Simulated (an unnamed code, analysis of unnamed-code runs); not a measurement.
## Preparing Li2O (Fm-3m) as a host crystal

Aim: the runs on the perfect crystal Li2O (Fm-3m) that a defect calculation needs first.

Main program and level: unnamed code; plane-wave PAW DFT, PBE; relaxation of the defect-free supercell from its symmetric sites, in the first sound run; inputs show where later runs differ.

### 1. The starting structure

The cell holds 48 atoms: 32 Li and 16 O. Its edges and angles: a = 8.012 Å, b = 8.012 Å, c = 8.012 Å, α = 109.5°, β = 109.5°, γ = 109.5°.

### 2. Defect free supercell relaxed from its symmetric sites

This cell, the one that will hold the defects, is built from the relaxed host. Symmetry fixes every atom, so this run gives the energy of the symmetric cell at the supercell's k-points, the reference for the test of stability.

The input, pristine.symmetric/input.yaml:

```yaml
crystal:
  lattice:
    - [-4.6257343404, 4.6257343404, 4.6257343404]
    - [4.6257343404, -4.6257343404, 4.6257343404]
    - [4.6257343404, 4.6257343404, -4.6257343404]
  atoms:
    - { symbol: Li, position: [0.0, 0.0, 0.25] }
    - { symbol: Li, position: [0.0, 0.25, 0.0] }
    - { symbol: Li, position: [0.0, 0.5, 0.75] }
    - { symbol: Li, position: [0.0, 0.75, 0.5] }
    - { symbol: Li, position: [0.25, 0.0, 0.0] }
    - { symbol: Li, position: [0.25, 0.25, 0.75] }
    - { symbol: Li, position: [0.25, 0.5, 0.5] }
    - { symbol: Li, position: [0.25, 0.75, 0.25] }
    - { symbol: Li, position: [0.5, 0.0, 0.75] }
    - { symbol: Li, position: [0.5, 0.25, 0.5] }
    - { symbol: Li, position: [0.5, 0.5, 0.25] }
    - { symbol: Li, position: [0.5, 0.75, 0.0] }
    - { symbol: Li, position: [0.75, 0.0, 0.5] }
    - { symbol: Li, position: [0.75, 0.25, 0.25] }
    - { symbol: Li, position: [0.75, 0.5, 0.0] }
    - { symbol: Li, position: [0.75, 0.75, 0.75] }
    - { symbol: Li, position: [0.0, 0.0, 0.75] }
    - { symbol: Li, position: [0.0, 0.25, 0.5] }
    - { symbol: Li, position: [0.0, 0.5, 0.25] }
    - { symbol: Li, position: [0.0, 0.75, 0.0] }
    - { symbol: Li, position: [0.25, 0.0, 0.5] }
    - { symbol: Li, position: [0.25, 0.25, 0.25] }
    - { symbol: Li, position: [0.25, 0.5, 0.0] }
    - { symbol: Li, position: [0.25, 0.75, 0.75] }
    - { symbol: Li, position: [0.5, 0.0, 0.25] }
    - { symbol: Li, position: [0.5, 0.25, 0.0] }
    - { symbol: Li, position: [0.5, 0.5, 0.75] }
    - { symbol: Li, position: [0.5, 0.75, 0.5] }
    - { symbol: Li, position: [0.75, 0.0, 0.0] }
    - { symbol: Li, position: [0.75, 0.25, 0.75] }
    - { symbol: Li, position: [0.75, 0.5, 0.5] }
    - { symbol: Li, position: [0.75, 0.75, 0.25] }
    - { symbol: O, position: [0.0, 0.0, 0.0] }
    - { symbol: O, position: [0.0, 0.25, 0.75] }
    - { symbol: O, position: [0.0, 0.5, 0.5] }
    - { symbol: O, position: [0.0, 0.75, 0.25] }
    - { symbol: O, position: [0.25, 0.0, 0.75] }
    - { symbol: O, position: [0.25, 0.25, 0.5] }
    - { symbol: O, position: [0.25, 0.5, 0.25] }
    - { symbol: O, position: [0.25, 0.75, 0.0] }
    - { symbol: O, position: [0.5, 0.0, 0.5] }
    - { symbol: O, position: [0.5, 0.25, 0.25] }
    - { symbol: O, position: [0.5, 0.5, 0.0] }
    - { symbol: O, position: [0.5, 0.75, 0.75] }
    - { symbol: O, position: [0.75, 0.0, 0.25] }
    - { symbol: O, position: [0.75, 0.25, 0.0] }
    - { symbol: O, position: [0.75, 0.5, 0.75] }
    - { symbol: O, position: [0.75, 0.75, 0.5] }
basis:
  ecutwfc: 420
  xc_grid: 2
hamiltonian:
  xc: pbe
kpoints:
  mp_grid: { grid: [1, 1, 1] }
scf:
  occupations: { method: fermi_dirac, width: 0.01 }
  max_iter: 80
output:
  forces: true
relax:
  f_tol: 0.01
  max_steps: 60
  escape_saddle: false
checkpoint:
  write: "../pristine.symmetric.run"
  compress: false
  write_wavefunctions: false
  write_every: 100000
```

On the command line:

```console
dft run input.yaml --threads 4 --pin off --max-ram 7536MiB --backend cpu --events-out ev --progress --plain --runs-dir out
```

Numbers of over 12 decimals in the logs are rounded to 6 here.

The program printed:

```text
[... repeated set-up lines and file paths are left out, and long positions are rounded to six places ...]
Engine: dft, x86_64-unknown-linux-gnu
Pseudopotentials: kind: paw
Pseudopotential: Li, paw, valence charge 3, recommended cutoff 420 eV (normal), Li.paw
Pseudopotential: O, paw, valence charge 6, recommended cutoff 420 eV (normal), O.paw
Functional definition: PBE
  parameter kappa = 0.804
  parameter beta = 0.066725
  exchange = pbe_x(kappa = kappa, mu = beta*pi^2/3)
  correlation = pbe_c(beta = beta)
Crystal: 48 atoms, lattice volume = 395.915 Å³
Basis set: ecut = 420 eV, 7803 PW (Γ), exchange–correlation on 108×108×108 points (8 copies of the dense FFT grid, shifted against one another)
Bands: 144, of which v1, the nominal top of the filled ones, is band 96 counted from 1 (95 counted from 0)
Symmetry: 768 space group operations
Space group: Fm-3m (ITA 225), of the structure as read, at distance tolerance 7.3e-5 Å
k-points: 1
Non-local potential: Li, projectors of the file, l = 0: 3, l = 1: 2, l = 2: 1
Non-local potential: O, projectors of the file, l = 0: 2, l = 1: 2, l = 2: 1
PAW form: soft (Blöchl's): semilocal exchange-correlation on the pseudo side does not see the compensation charge
PAW one-centre angular grid: Li, 110 points (default); XC on 64 Gauss nodes
PAW one-centre angular grid: O, 110 points (default); XC on 64 Gauss nodes
Initial density: superposition of atomic densities (neutral atoms: chi_scale 0, normalization atom), corrected by the library's trained network
Initial wavefunctions: pseudopotential atomic-orbital guess
Functional: x = pbe(κ = 0.804, μ = 0.219515), c = pbe(β = 0.066725)
SCF iter   1: F=—  HF=-15677.312859 eV  |F-HF|=—  |Δ(HF+E_count)|=         —  Δρ=1.39e-3  dr2=8.51e-3  ethr=1.77e-3  ⟨swp⟩=5.0  Hψ=559  notcnv=0  defer=8
preconditioner: auto → Resta (q_TF=auto, 2.418 Å⁻¹)  ε∞=2.9  [insulator: Δε(μ)=4.980 eV  Ē_g=15.315 eV  σ=0.010 eV  W_gap=1.00  n_scr=86 (ndim 8)  ℏωp=21.1 eV  f_vac=0.000  D(μ)=0.00/eV (n_scr^D=0)  ε∞_Penn≈2.9]
SCF iter   2: F=—  HF=-15677.306411 eV  |F-HF|=—  |Δ(HF+E_count)|=   6.45e-3  Δρ=6.36e-4  dr2=2.17e-3  ethr=4.43e-6  ⟨swp⟩=2.0  Hψ=234  notcnv=0  defer=44
SCF iter   3: F=—  HF=-15677.306924 eV  |F-HF|=—  |Δ(HF+E_count)|=   5.13e-4  Δρ=1.49e-4  dr2=6.30e-5  ethr=1.13e-6  ⟨swp⟩=2.0  Hψ=167  notcnv=0  defer=44
SCF iter   4: F=—  HF=-15677.307023 eV  |F-HF|=—  |Δ(HF+E_count)|=   9.86e-5  Δρ=6.44e-5  dr2=1.78e-5  ethr=3.28e-8  ⟨swp⟩=2.0  Hψ=163  notcnv=0  defer=44
SCF iter   5: F=—  HF=-15677.307026 eV  |F-HF|=—  |Δ(HF+E_count)|=   3.54e-6  Δρ=1.32e-5  dr2=5.87e-7  ethr=9.27e-9  ⟨swp⟩=2.0  Hψ=164  notcnv=0  defer=44
SCF iter   6: F=-15677.307026 eV  HF=-15677.307026 eV  |F-HF|=7.76e-9  |Δ(HF+E_count)|=   9.59e-9  Δρ=2.02e-6  dr2=1.59e-8  ethr=5.21e-11  ⟨swp⟩=4.0  Hψ=343  notcnv=0
SCF 1 converged in 6 iterations: F = -15677.307026 eV  dr2 = 1.59e-8
  greatest PAW one-centre occupation: 1.000 electrons in one spin orbital (limit 2), on the Li atom at site 31 (counted from 0), in its partial waves of l = 0
relax step   1: F+E_penalty+E_count = -15677.30702606 eV  Δ(F+E_penalty+E_count) = +0.000e0 eV  max|allowed force component| = 3.709e-24 eV/Å  Δτ_max = 0.0000 Å  (6 SCF iters, accepted)
SCF converged after 6 iterations
Free energy (F): -15677.307026 eV
Harris-Foulkes:  -15677.307026 eV  (|F-HF|=7.76e-9)
Internal energy: -15677.307026 eV  (E = F + TS)
E sigma→0 (E₀):  -15677.307026 eV
Fermi energy:    5.423622 eV
--- Per-component energies (eV) ---
  E_band       = -2780.094321
  E_kinetic    = 3563.071577
  E_local      = -9109.941806  (includes V_loc(G=0)·N_el)
  E_nonlocal   = -289.309506
  E_hartree    = 3015.726623
  E_xc         = -1560.938803
  E_vxc        = -1997.588033  (∫ρ·V_xc dr)
  E_paw        = -3203.871833  (= ΣΔE_a)
  E_vpaw       = -977.830149  (= ΣTr[D̂ρ^β])
  E_aug_tail   = 0.041888  (compensation charges beyond the density's cutoff)
  E_ewald      = -8092.085165
  E_smearing   = -0.000000  (= −TS)
  E_closure    = -0.000000  (closes the sum)
  Σ components = -15677.307026   (vs F -15677.307026, Δ=0.00e0)
--- Forces (eV/Å), atoms counted from 1 ---
  atom   1  Li     0.00000000    -0.00000000    -0.00000000
  atom   2  Li     0.00000000     0.00000000     0.00000000
  atom   3  Li     0.00000000    -0.00000000    -0.00000000
  atom   4  Li     0.00000000     0.00000000     0.00000000
  atom   5  Li     0.00000000     0.00000000    -0.00000000
  atom   6  Li     0.00000000    -0.00000000    -0.00000000
  atom   7  Li     0.00000000    -0.00000000    -0.00000000
  atom   8  Li     0.00000000    -0.00000000    -0.00000000
  atom   9  Li     0.00000000     0.00000000     0.00000000
  atom  10  Li     0.00000000     0.00000000    -0.00000000
  atom  11  Li     0.00000000     0.00000000     0.00000000
  atom  12  Li     0.00000000     0.00000000     0.00000000
  atom  13  Li     0.00000000    -0.00000000     0.00000000
  atom  14  Li     0.00000000     0.00000000     0.00000000
  atom  15  Li     0.00000000     0.00000000     0.00000000
  atom  16  Li     0.00000000     0.00000000     0.00000000
  atom  17  Li    -0.00000000     0.00000000    -0.00000000
  atom  18  Li    -0.00000000    -0.00000000    -0.00000000
  atom  19  Li    -0.00000000     0.00000000     0.00000000
  atom  20  Li    -0.00000000    -0.00000000    -0.00000000
  atom  21  Li    -0.00000000     0.00000000     0.00000000
  atom  22  Li    -0.00000000     0.00000000     0.00000000
  atom  23  Li    -0.00000000     0.00000000    -0.00000000
  atom  24  Li    -0.00000000    -0.00000000     0.00000000
  atom  25  Li    -0.00000000    -0.00000000     0.00000000
  atom  26  Li    -0.00000000     0.00000000    -0.00000000
  atom  27  Li    -0.00000000     0.00000000     0.00000000
  atom  28  Li    -0.00000000    -0.00000000    -0.00000000
  atom  29  Li    -0.00000000    -0.00000000     0.00000000
  atom  30  Li    -0.00000000     0.00000000     0.00000000
  atom  31  Li    -0.00000000     0.00000000    -0.00000000
  atom  32  Li    -0.00000000     0.00000000     0.00000000
  atom  33  O     -0.00000000    -0.00000000     0.00000000
  atom  34  O     -0.00000000    -0.00000000     0.00000000
  atom  35  O     -0.00000000    -0.00000000    -0.00000000
  atom  36  O     -0.00000000    -0.00000000     0.00000000
  atom  37  O     -0.00000000    -0.00000000     0.00000000
  atom  38  O     -0.00000000    -0.00000000     0.00000000
  atom  39  O     -0.00000000    -0.00000000     0.00000000
  atom  40  O     -0.00000000    -0.00000000     0.00000000
  atom  41  O     -0.00000000    -0.00000000    -0.00000000
  atom  42  O     -0.00000000     0.00000000    -0.00000000
  atom  43  O     -0.00000000    -0.00000000    -0.00000000
  atom  44  O     -0.00000000     0.00000000    -0.00000000
  atom  45  O     -0.00000000    -0.00000000    -0.00000000
  atom  46  O     -0.00000000    -0.00000000    -0.00000000
  atom  47  O     -0.00000000    -0.00000000    -0.00000000
  atom  48  O     -0.00000000    -0.00000000    -0.00000000
  max |Σ_I F_I| component: 4.08e-23 eV/Å
--- Relaxed structure (1 steps of the walk, 1 accepted, 0 SCFs on fresh bases) ---
  F+E_penalty+E_count = -15677.30702606 eV   max|allowed force component| = 3.709e-24 eV/Å
  atoms:
    - { symbol: Li, position: [0.0, 0.0, 0.25] }
    - { symbol: Li, position: [0.0, 0.25, 0.0] }
    - { symbol: Li, position: [0.0, 0.500000, 0.750000] }
    - { symbol: Li, position: [0.0, 0.750000, 0.500000] }
    - { symbol: Li, position: [0.25, 0.0, 0.0] }
    - { symbol: Li, position: [0.25, 0.25, 0.75] }
    - { symbol: Li, position: [0.250000, 0.5, 0.5] }
    - { symbol: Li, position: [0.250000, 0.75, 0.250000] }
    - { symbol: Li, position: [0.500000, 0.0, 0.750000] }
    - { symbol: Li, position: [0.5, 0.250000, 0.5] }
    - { symbol: Li, position: [0.5, 0.5, 0.25] }
    - { symbol: Li, position: [0.500000, 0.750000, 0.0] }
    - { symbol: Li, position: [0.750000, 0.0, 0.500000] }
    - { symbol: Li, position: [0.75, 0.250000, 0.250000] }
    - { symbol: Li, position: [0.750000, 0.500000, 0.0] }
    - { symbol: Li, position: [0.75, 0.75, 0.75] }
    - { symbol: Li, position: [0.0, 0.0, 0.75] }
    - { symbol: Li, position: [0.0, 0.25, 0.5] }
    - { symbol: Li, position: [0.0, 0.5, 0.25] }
    - { symbol: Li, position: [0.0, 0.75, 0.0] }
    - { symbol: Li, position: [0.25, 0.0, 0.5] }
    - { symbol: Li, position: [0.25, 0.25, 0.25] }
    - { symbol: Li, position: [0.25, 0.5, 0.0] }
    - { symbol: Li, position: [0.250000, 0.750000, 0.750000] }
    - { symbol: Li, position: [0.5, 0.0, 0.25] }
    - { symbol: Li, position: [0.5, 0.25, 0.0] }
    - { symbol: Li, position: [0.5, 0.5, 0.75] }
    - { symbol: Li, position: [0.5, 0.75, 0.5] }
    - { symbol: Li, position: [0.75, 0.0, 0.0] }
    - { symbol: Li, position: [0.750000, 0.250000, 0.750000] }
    - { symbol: Li, position: [0.75, 0.5, 0.5] }
    - { symbol: Li, position: [0.750000, 0.750000, 0.25] }
    - { symbol: O, position: [0.0, 0.0, 0.0] }
    - { symbol: O, position: [0.0, 0.250000, 0.75] }
    - { symbol: O, position: [0.0, 0.5, 0.5] }
    - { symbol: O, position: [0.0, 0.75, 0.250000] }
    - { symbol: O, position: [0.250000, 0.0, 0.75] }
    - { symbol: O, position: [0.25, 0.25, 0.5] }
    - { symbol: O, position: [0.250000, 0.500000, 0.25] }
    - { symbol: O, position: [0.250000, 0.75, 0.0] }
    - { symbol: O, position: [0.5, 0.0, 0.5] }
    - { symbol: O, position: [0.500000, 0.250000, 0.25] }
    - { symbol: O, position: [0.5, 0.5, 0.0] }
    - { symbol: O, position: [0.500000, 0.750000, 0.750000] }
    - { symbol: O, position: [0.75, 0.0, 0.250000] }
    - { symbol: O, position: [0.75, 0.250000, 0.0] }
    - { symbol: O, position: [0.750000, 0.500000, 0.750000] }
    - { symbol: O, position: [0.750000, 0.750000, 0.5] }
```

Elapsed: 0.55 s, on 4 threads of AMD EPYC 9R45, shared host; peak memory 0.53 GiB; 1.6 s of CPU time.

The forces vanish from the start, and no atom moves.

[end of part 1 of 2]

[Logs are printed without paths, hosts, clocks, repeated set-up lines and the standing remarks that a program may print on its own settings, such as how far it seeks lower states.]

[Hosts, paths, dates, database ids (printed as entryN), source tags and the programs' standing remarks are cut or masked in the printed files.]

[Runs of the host that timed out are not shown.]

[For some hosts the program warned that the k-mesh of the response run may be too coarse for force constants and the static dielectric constant; such warnings are not always shown.]
